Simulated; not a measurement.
# λ, α²F and ρ(T) of TlBi2 (P6/mmm), part 2 of 4

Question: is the lattice of TlBi2 (P6/mmm) stable, and if so, what are its coupling constant and resistivity?

DFT PBEsol, scalar-relativistic, plane waves, PAW.

So far. Step 2 (Relaxation): The largest force is now zero by symmetry and the largest stress component 0.016 GPa. The relaxed cell has a = 5.622, c = 3.348 Å (conventional setting).

## 3. Relaxing tightly for phonons

No force is left; the cell is relaxed once more with another smearing and tight thresholds.

Contents of input.yaml:

```yaml
crystal:
  lattice:
    - [5.6219571064, 0.0, 0.0]
    - [-2.8109785532, 4.8687576732, 0.0]
    - [0.0, 0.0, 3.3476980773]
  atoms:
    - { symbol: Tl, position: [0.0, 0.0, 0.0] }
    - { symbol: Bi, position: [0.6666666667, 0.3333333333, 0.5] }
    - { symbol: Bi, position: [0.3333333333, 0.6666666667, 0.5] }
kpoints:
  mp_grid: { grid: [6, 6, 8] }
hamiltonian:
  xc: pbesol
scf:
  occupations: { method: methfessel_paxton, width: 0.2 }
output:
  forces: true
  stress: true
  eigenvalues: true
  write_density: true
  write_potential: true
  elf: true
  volumetric_format: npy
relax:
  adjacent_minimum: "off"
  f_tol: 0.001
  max_steps: 60
  cell: { stress_tol: 0.01 }
```

Run with:

```sh
$ dft run input.yaml --threads 8 --pin off --max-ram 16384MiB --backend cpu --events-out ev --progress --plain --runs-dir out
```

Numbers of over 12 decimals in the logs are rounded to 6 here.

The program printed:

```text
[the first part of the log is left out]
  E_paw        = -31035.547469  (= ΣΔE_a)
  E_vpaw       = -846.681746  (= ΣTr[D̂ρ^β])
  E_aug_tail   = -0.000880  (compensation charges beyond the density's cutoff)
  E_ewald      = -4099.219824
  E_core_change = 0.217769  (= ΣΔE_core)
  E_smearing   = -0.001969  (= −TS)
  E_closure    = 0.000000  (closes the sum)
  Σ components = -35779.763959   (vs F -35779.763959, Δ=0.00e0)
[...]
--- Stress (GPa, compression-positive) ---
        0.000698       0.000000       0.000000
        0.000000       0.000698       0.000000
        0.000000       0.000000       0.000966
  P = ⅓ Tr σ = 0.0008 GPa (0.008 kbar)
--- Band table (eV; the first three rows and the last of 35) ---
[...]
--- Relaxed structure (3 steps of the walk, 3 accepted, 1 SCFs on fresh bases) ---
[...]
cell:  # Å, volume = 91.6693 Å³
    - [5.625686, 0.0, 0.0]
    - [-2.812843, 4.871987, 0.0]
    - [0.0, 0.0, 3.344584]
  atoms:
    - { symbol: Tl, position: [0, 0, 0.0] }
    - { symbol: Bi, position: [0.666667, 0.333333, 0.5] }
    - { symbol: Bi, position: [0.333333, 0.666667, 0.5] }
```

Elapsed: 2.6 s, on 8 threads of Arm Neoverse V2, shared host; peak memory 0.51 GiB.

Little changed from the start: no atom moved by 0.005 Å and no cell edge by 0.1 %.

Numbers from this step:

- pressure: 7.87e-4 GPa
- volume per atom: 30.56 Å³

Electrostatic potential energy in the ab plane at fractional z = 0.500, with atoms of Bi within 0.2 Å of it. With pseudopotentials it is smooth inside the atoms' cores, unlike the true potential.

Ten even steps from '0' (-83 eV) to '9' (14 eV), each cell a mean:
```
9999999999999999
9999998889999999
9999864579999999
9998410269999999
9985100379999999
9973001689999999
9974236899988899
9987779998755689
9999999986201589
9999999972001699
9999999850004899
9999999852258999
9999999877789999
9999999999999999
9999999999999999
```
Columns run along a (5.6 Å; values clipped at the 3rd and 97th percentile), rows up along b (5.6 Å). Atoms in or near the plane, at fractional coordinates: Bi at (0.67, 0.33), Bi at (0.33, 0.67).

ELF in the ab plane at fractional z = 0.500, with atoms of Bi within 0.2 Å of it. It is the smooth field of the valence electrons, not physical close to the nuclei.

Ten even steps from '0' (0.11) to '9' (0.44), each cell a mean:
```
1101368887520011
1013789998620011
0137998999620000
1479821599621000
4798120698533333
6896003897677776
8898469988899988
8899998889988998
7888887898413898
4555556894103987
2111237981017974
0000138995589741
0100148999997410
1110137888863101
1110136787631011
```
Columns run along a (5.6 Å), rows up along b (5.6 Å). Atoms in or near the plane, at fractional coordinates: Bi at (0.67, 0.33), Bi at (0.33, 0.67).

Valence density in the ab plane at fractional z = 0.500, with atoms of Bi within 0.2 Å of it. It is the smooth field of the valence electrons, not physical close to the nuclei.

Ten even steps from '_' (0.1 e/Å³) to '@' (7.4 e/Å³), each cell a mean:
```
________________________________
________________________________
__________..--::..______________
________--**##==..______________
______::**@@%%==..______________
____..==##%%++::________________
____..--++==..__________________
______....__________..::::..____
__________________::++##++::____
________________..++@@@@**..____
________________::**@@##--______
________________::====::________
________________......__________
________________________________
________________________________
```
Columns run along a (5.6 Å), rows up along b (5.6 Å). Atoms in or near the plane, at fractional coordinates: Bi at (0.67, 0.33), Bi at (0.33, 0.67).

The largest force is now zero by symmetry and the largest stress component 9.7e-4 GPa, small enough for phonons.

## 4. Phonons: q 2×2×2, k 4×4×6

Couplings are defined for a stable lattice alone, so phonons come first.

Contents of input.yaml:

```yaml
crystal:
  lattice:
    - [5.6256862441, 0.0, 0.0]
    - [-2.8128431221, 4.8719872011, 0.0]
    - [0.0, 0.0, 3.3445835489]
  atoms:
    - { symbol: Tl, position: [0.0, 0.0, 0.0] }
    - { symbol: Bi, position: [0.6666666667, 0.3333333333, 0.5] }
    - { symbol: Bi, position: [0.3333333333, 0.6666666667, 0.5] }
kpoints:
  mp_grid: { grid: [4, 4, 6] }
hamiltonian:
  xc: pbesol
scf:
  occupations: { method: methfessel_paxton, width: 0.2 }
output:
  eigenvalues: true
phonons:
  method: dfpt
  qmesh: [2, 2, 2]
  temperatures: { t_max: 1000, t_step: 50 }
  qpath:
    path:
      - [[0.0, 0.0, 0.0], [0.5, 0.0, 0.0], [0.33333333, 0.33333333, 0.0], [0.0, 0.0, 0.0], [0.0, 0.0, 0.5], [0.5, 0.0, 0.5], [0.33333333, 0.33333333, 0.5], [0.0, 0.0, 0.5]]
      - [[0.5, 0.0, 0.5], [0.5, 0.0, 0.0]]
      - [[0.33333333, 0.33333333, 0.5], [0.33333333, 0.33333333, 0.0]]
    npoints: 10
```

The program printed:

```text
[...]
Crystal: 3 atoms, lattice volume = 91.669 Å³
Basis set: ecut = 420 eV, 1823 PW (Γ), exchange–correlation on 80×80×48 points (8 copies of the dense FFT grid, shifted against one another)
Bands: 26, of which v1, the nominal top of the filled ones, is band 22 counted from 1 (21 counted from 0)
Symmetry: 24 space group operations
k-points: 16 of 96
[...]
SCF iter   1: F=—  HF=-35779.573482 eV  |F-HF|=—  |Δ(HF+E_count)|=         —  Δρ=2.40e-3  dr2=1.33e-2  ethr=1.77e-3  ⟨swp⟩=6.0  Hψ=1858  notcnv=0
[...]
SCF iter   9: F=-35779.567107 eV  HF=-35779.567107 eV  |F-HF|=7.28e-12  |Δ(HF+E_count)|=  7.28e-12  S|Δr|=    0.00e0  Δρ=9.35e-8  dr2=9.22e-12  ethr=1.00e-12  ⟨swp⟩=5.4  Hψ=2447  notcnv=0
SCF 1 converged in 9 iterations: F = -35779.567107 eV  dr2 = 9.22e-12
[...]
phonons: the bands overlap, so this run is a metal and interpolates without the dipole-dipole term. If the crystal is really an insulator or semiconductor, its LO-TO splitting is missing
NSCF: frozen V_eff on 16 k-points
[...]
DFPT response loops at q = (0, 0, 0) (fractional): preconditioner auto → Kerker (q_TF=auto, 2.405 Å⁻¹) (partly filled bands, converged f_vac=0.000); β = 1.00, the filter's whole step (`scf.mixing.beta` (0.50) is not read by the response loops under this deck's `scf.mixing.preconditioner`; to damp them name `kerker` or `kerker_dos`, under which they read `scf.mixing.beta`, and type it under 1.00, their step now; both keys bind the ground state too); Broyden in place of MSR1
[...]
SCF converged after 9 iterations
Stability not checked: this state was not tested for a lower state beside it, because cold or Methfessel-Paxton smearing, or corrected tetrahedra, fill the levels in a way that the test cannot read (fill_not_monotonic; see scf.lower_state_search)
Free energy (F): -35779.567107 eV
[...]
Internal energy: -35779.571725 eV  (E = F + TS)
E sigma→0 (E₀):  -35779.568262 eV
Entropy (-TS):   0.004618 eV (1.539 meV/atom)
Fermi energy:    11.050454 eV
[...]
--- Band table (eV; the first three rows and the last of 16) ---
  k-point 0: bands = [... 18 lower, 7.8038, 7.8038, 9.0526, 9.0526, 13.3931, 16.7924, 17.7401, 17.9140]
  k-point 1: bands = [... 18 lower, 8.1005, 8.1005, 9.5112, 9.5112, 10.8669, 14.0971, 16.9650, 17.4612]
  k-point 2: bands = [... 18 lower, 8.6289, 8.8300, 8.8300, 10.7642, 10.8103, 10.8103, 13.0473, 15.2891]
  k-point 15: bands = [... 18 lower, 7.3371, 7.5092, 7.8761, 10.8076, 11.1979, 13.4816, 13.7750, 14.3216]
--- Phonons (Γ-DFPT): 4 representative perturbations + reference (Σ response iterations 12) ---
  ASR residual: 2.588e-4 → 0.000e0 eV/Å²; symmetrization residual: 1.376e-4 eV/Å²
  ASR residual per site (eV/Å²): 2.59e-4 6.87e-5 6.87e-5
  Γ frequencies (cm⁻¹): 0.00 0.00 0.00 22.73 22.73 27.97 34.30 35.76 35.76
--- Phonons (arbitrary-q DFPT): 4 irreducible q on the 2×2×2 mesh ---
  q = [0.0000, 0.0000, 0.0000] (star 1, of the zone-centre solve; hermiticity 4.94e-4, symmetrization 1.93e-9): -0.00 0.00 0.00 22.73 22.73 27.97 34.30 35.76 35.76
  q = [0.0000, 0.0000, -0.5000] (star 1, 4 solved perturbations in 88 linear systems a pass and spin channel, the states on 28 of 96 k-point pairs; hermiticity 1.01e-8, symmetrization 5.07e-9): 30.71 30.71 44.64 44.64 58.30 73.82 74.52 80.94 80.94
  q = [0.0000, -0.5000, 0.0000] (star 3, 6 solved perturbations on 28 of 96 k-point pairs; hermiticity 5.80e-5, symmetrization 9.89e-10): -52.10 17.21 21.61 27.42 31.61 36.09 45.10 51.38 66.56
[...]
sum rule: each row above includes the acoustic sum rule's correction from the zone centre's row sums; it moved no ω² by more than (0.59 cm⁻¹)²
  mesh force constants: q→R imaginary residual 1.75e-17; ASR residual 2.588e-4 → 0.000e0 eV/Å²; symmetrization residual 2.442e-15 eV/Å²
  interpolated dispersion: 93 rows × 9 modes
  density of states and harmonic sums: on the 14×14×18 q-mesh, interpolated from the force constants of a 2×2×2 supercell (no non-analytic term)
  largest difference from the sums on the solved wave vectors: F 7.54e-4 eV, S 4.60e-6 and C_V 2.49e-6 eV/K
  zero-point energy: 0.022966 eV/cell   skipped modes (ω ≤ 0): 167, of them read as no rigid motion or as one in doubt: 164 (7.287e-1 modes/cell left out, lowest -52.10 cm⁻¹)   left out of the sums: 8.11e-2 of the cell's modes: C_V's classical limit lies that fraction below 3 k_B per atom; for a crystal, a wire or a layer, F and S can be off by more, and a phonons.interpolated_qmesh denser along its periods is the remedy for the sampling
```

Elapsed: 18 s, on 8 threads; peak memory 0.72 GiB; 2.1 min of CPU time.

Numbers from this step:

```yaml
share_of_imaginary_modes_in_the_plain_interpolation_between_solved_wavevectors: 0.0797
highest_frequency_solved_or_plainly_interpolated: 80.94 cm⁻¹
```

Solved on the 2×2×2 mesh alone; all other wavevectors are interpolated. Phonon branches along the path, in cm⁻¹:

```tsv
point	branch 1	branch 2	branch 3	branch 4	branch 5	branch 6	branch 7	branch 8	branch 9
Γ	0	0	0	23	23	28	34	36	36
halfway	-35	-16	14	28	30	33	39	45	53
M	-52	17	22	27	32	36	45	51	67
halfway	-45	-4	22	28	30	31	48	52	66
K	-31	-10	-10	23	29	29	52	52	65
halfway	-30	-29	16	28	32	33	42	48	54
Γ	0	0	0	23	23	28	34	36	36
halfway	24	24	34	34	48	52	57	63	63
A	31	31	45	45	58	74	74	81	81
halfway	28	32	36	41	60	69	70	74	75
L	23	27	34	45	59	63	64	67	69
halfway	25	32	33	47	56	62	63	64	71
H	29	29	40	51	51	53	63	63	71
halfway	28	32	36	40	61	68	69	71	74
A	31	31	45	45	58	74	74	81	81
jump to L	23	27	34	45	59	63	64	67	69
halfway	-30	23	35	44	45	51	57	57	62
M	-52	17	22	27	32	36	45	51	67
jump to H	29	29	40	51	51	53	63	63	71
halfway	18	18	18	46	47	47	54	54	65
K	-31	-10	-10	23	29	29	52	52	65
```

The phonon branches as a text plot (rows in cm⁻¹):

```
     78 |                      ****          ****
     73 |                     ******** **********        *
     67 |     *****          **    *****   ***   **    ** *******
     62 |    *     **       **    *************  ******  ***
     56 |   *        *     ** ****     ****    *** ****     *
     50 |  * *********     ***           **       *** ****** ****
     45 | ******    * *   **   ****  ****     ******** **   **
     39 |*           * * **  **   ***    ******      **  **  **
     34 |*******    ******* *     *******  ****  ********  *  **
     28 |***************** * *********** **********    ****    **
     23 |**  *******  *******        ****        * *** **  *    *
     17 |*  * **  * ** *                              ***   *
     12 |*** *   *    *  **                                  *
      6 |*             * *                                    *
      1 |*             **                         *
     -5 |       *      *                                       *
    -11 | *                                                  *  *
    -16 | ***    *    *
    -22 |         *                                *          *
    -27 |  *       * *                              *          **
    -33 |        ****
    -38 |                                            *
    -44 |   *   *                                     *
    -49 |    ***                                       **
         Γ    M  K      Γ       A     L  H     A|L     M|H      K
```

Lowest modes at the softest wavevector of the mesh. The modes at q = (0.000, 0.500, 0.000) (shares of kinetic energy by element, %) (negative means imaginary):

```tsv
mode	frequency (cm⁻¹)	Tl %	Bi %
1	-52.1	38	62
2	17.2	0	100
3	21.6	89	11
4	27.4	0	100
5	31.6	11	89
6	36.1	100	0
```

Displacements in mode 1 (-52.1 cm⁻¹), the largest set to 1, in the home cell:
```
Tl1  0.00  1.00  0.00
Bi2  0.00 -0.90  0.00
Bi3  0.00  0.90  0.00
```

Displacements in mode 4 (27.4 cm⁻¹), the largest set to 1, in the home cell:
```
Tl1 0.00 0.00 0.00
Bi2 0.00 0.00 1.00
Bi3 0.00 0.00 1.00
```

Among the solved wavevectors the lowest mode, translations apart, is -52.1 cm⁻¹, imaginary.

## 5. Phonons: q 3×3×2, k 6×6×6

An imaginary mode on so few k-points may come from the sampling, so the phonons are repeated with another q and k mesh.

input.yaml: that of step 4 with these lines changed.

```diff
@@ -10,3 +10,3 @@
 kpoints:
-  mp_grid: { grid: [4, 4, 6] }
+  mp_grid: { grid: [6, 6, 6] }
 hamiltonian:
@@ -19,3 +19,3 @@
   method: dfpt
-  qmesh: [2, 2, 2]
+  qmesh: [3, 3, 2]
   temperatures: { t_max: 1000, t_step: 50 }
```

The program printed:

```text
[...]
Crystal: 3 atoms, lattice volume = 91.669 Å³
Basis set: ecut = 420 eV, 1823 PW (Γ), exchange–correlation on 80×80×48 points (8 copies of the dense FFT grid, shifted against one another)
Bands: 26, of which v1, the nominal top of the filled ones, is band 22 counted from 1 (21 counted from 0)
Symmetry: 24 space group operations
k-points: 28 of 216
[...]
SCF iter   1: F=—  HF=-35779.740930 eV  |F-HF|=—  |Δ(HF+E_count)|=         —  Δρ=2.30e-3  dr2=8.12e-3  ethr=1.77e-3  ⟨swp⟩=5.9  Hψ=3228  notcnv=0
[...]
SCF iter   9: F=-35779.736705 eV  HF=-35779.736705 eV  |F-HF|=0.00e0  |Δ(HF+E_count)|=  7.28e-12  S|Δr|=    0.00e0  Δρ=7.24e-8  dr2=3.95e-12  ethr=1.00e-12  ⟨swp⟩=5.5  Hψ=4233  notcnv=0
SCF 1 converged in 9 iterations: F = -35779.736705 eV  dr2 = 3.95e-12
[...]
SCF converged after 9 iterations
[...]
Free energy (F): -35779.736705 eV
[...]
Internal energy: -35779.732150 eV  (E = F + TS)
E sigma→0 (E₀):  -35779.735566 eV
Entropy (-TS):   -0.004555 eV (-1.518 meV/atom)
Fermi energy:    11.242153 eV
[...]
--- Band table (eV; the first three rows and the last of 28) ---
  k-point 0: bands = [... 18 lower, 7.7893, 7.7893, 9.0565, 9.0565, 13.3818, 16.7738, 17.7333, 17.9137]
  k-point 1: bands = [... 18 lower, 8.0856, 8.0856, 9.5150, 9.5150, 10.8577, 14.0797, 16.9901, 17.4625]
  k-point 2: bands = [... 18 lower, 8.6302, 8.8139, 8.8139, 10.7476, 10.8135, 10.8135, 13.0734, 15.2933]
  k-point 27: bands = [... 18 lower, 7.2124, 7.2674, 7.2674, 11.6840, 11.6840, 12.3528, 14.3095, 14.3095]
[...]
ASR residual: 1.844e-4 → 0.000e0 eV/Å²; symmetrization residual: 1.125e-4 eV/Å²
  ASR residual per site (eV/Å²): 1.84e-4 2.49e-5 2.49e-5
  Γ frequencies (cm⁻¹): 0.00 0.00 0.00 24.87 34.65 58.06 58.06 95.85 95.85
--- Phonons (arbitrary-q DFPT): 6 irreducible q on the 3×3×2 mesh ---
[...]
interpolated dispersion: 93 rows × 9 modes
[...]
zero-point energy: 0.027951 eV/cell   skipped modes (ω ≤ 0): 3   left out of the sums: 8.23e-5 of the cell's modes: C_V's classical limit lies that fraction below 3 k_B per atom; for a crystal, a wire or a layer, F and S can be off by more, and a phonons.interpolated_qmesh denser along its periods is the remedy for the sampling
```

It took 54 s on 8 threads; peak memory 0.99 GiB.

Numbers from this step:

| Item | Value |
| --- | --- |
| zero point energy | 0.02795 eV/cell |
| share of imaginary modes in the plain interpolation between solved wavevectors | 0 |
| highest frequency, solved or plainly interpolated | 95.9 cm⁻¹ |
| Debye temperature (second moment) | 99 K |

Solved on the 3×3×2 mesh alone; all other wavevectors are interpolated. The phonon branches at the labelled points (cm⁻¹):

```tsv
point	branch 1	branch 2	branch 3	branch 4	branch 5	branch 6	branch 7	branch 8	branch 9
Γ	0	0	0	25	35	58	58	96	96
halfway	14	16	28	36	37	50	50	76	77
M	24	26	30	35	36	40	54	67	70
halfway	26	27	31	34	37	40	59	66	78
K	27	30	33	33	38	38	66	66	83
halfway	17	18	29	36	42	48	50	72	76
Γ	0	0	0	25	35	58	58	96	96
halfway	21	21	44	47	52	52	56	86	86
A	39	39	40	40	56	66	72	76	76
halfway	36	37	39	46	52	63	71	76	79
L	28	32	40	51	59	61	63	79	84
halfway	30	33	38	55	60	62	65	76	84
H	30	35	35	60	60	60	71	71	85
halfway	35	37	38	48	52	62	71	75	81
A	39	39	40	40	56	66	72	76	76
jump to L	28	32	40	51	59	61	63	79	84
halfway	26	30	41	43	50	50	59	73	75
M	24	26	30	35	36	40	54	67	70
jump to H	30	35	35	60	60	60	71	71	85
halfway	30	34	34	50	50	52	68	68	81
K	27	30	33	33	38	38	66	66	83
```

The phonon branches as a text plot (rows in cm⁻¹):

```
     94 |*              ***
     90 |              *   *
     86 | *           *     *         *****              *
     82 |  *     **          **     **     **    *        *******
     78 |       *  *           *   *****     **  ***
     74 |   *       **          ****    *********  ***
     70 |   ****    **         *   **    ****        ********
     66 |     ******          * ***  * **     ***      **    ****
     62 |         **         * *   ***********   ***     *
     58 |*      *      **** * * **    *****    **** ***  ***
     54 | ** ***    * *    *** *  *  * *   ****    *   **
     50 |   *        *     * **    ****     *    ** *       *
     46 |   *        *      ****   *         *     * *       **
     42 |   ****    **      *     *           ** ********      *
     38 |   **  **** *   ***    *********  ******    ***      * *
     34 |*** ******** ***      *   *** ******           *********
     30 |  ***********    *   *      ******      ****************
     26 |***  ******  ****   *        *          ********
     22 | *  *      *     * *
     18 |   *        * *   *
     14 |  *
     10 | **          ** **
      6 |**           ** *
      2 |*              *
         Γ    M  K      Γ       A     L  H     A|L     M|H      K
```

Lowest modes at the softest wavevector of the mesh. The modes at q = (0.000, -0.333, 0.000) (shares of kinetic energy by element, %):

```tsv
mode	frequency (cm⁻¹)	Tl %	Bi %
1	19.5	16	84
2	20.8	50	50
3	30.1	4	96
4	35.9	46	54
5	41.1	93	7
6	45.3	78	22
```

Displacements in mode 1 (19.5 cm⁻¹), the largest set to 1, in the home cell (x, y, z of the real part, then of the imaginary part):
```
Tl1  0.36  0.00  0.00  0.51  0.00  0.00
Bi2  1.00  0.00  0.00  0.02  0.00  0.00
Bi3  0.98  0.00  0.00 -0.21  0.00  0.00
```

Displacements in mode 3 (30.1 cm⁻¹), the largest set to 1, in the home cell (x, y, z of the real part, then of the imaginary part):
```
Tl1  0.00  0.00  0.26  0.00  0.00 -0.14
Bi2  0.00  0.00  0.87  0.00  0.00  0.50
Bi3  0.00  0.00 -0.90  0.00  0.00  0.44
```

Among the solved wavevectors the lowest mode, translations apart, is 19.5 cm⁻¹, so these are real on this k mesh. This mesh lacks the wavevector at which the coarser one was unstable.

(Continued in part 3 of 4.)

[Logs are printed without paths, hosts, clocks, repeated set-up lines and the standing remarks that a program may print on its own settings, such as how far it seeks lower states.]

[Hosts, paths, dates, database ids (printed as entryN), source tags and the programs' standing remarks are cut or masked in the printed files.]
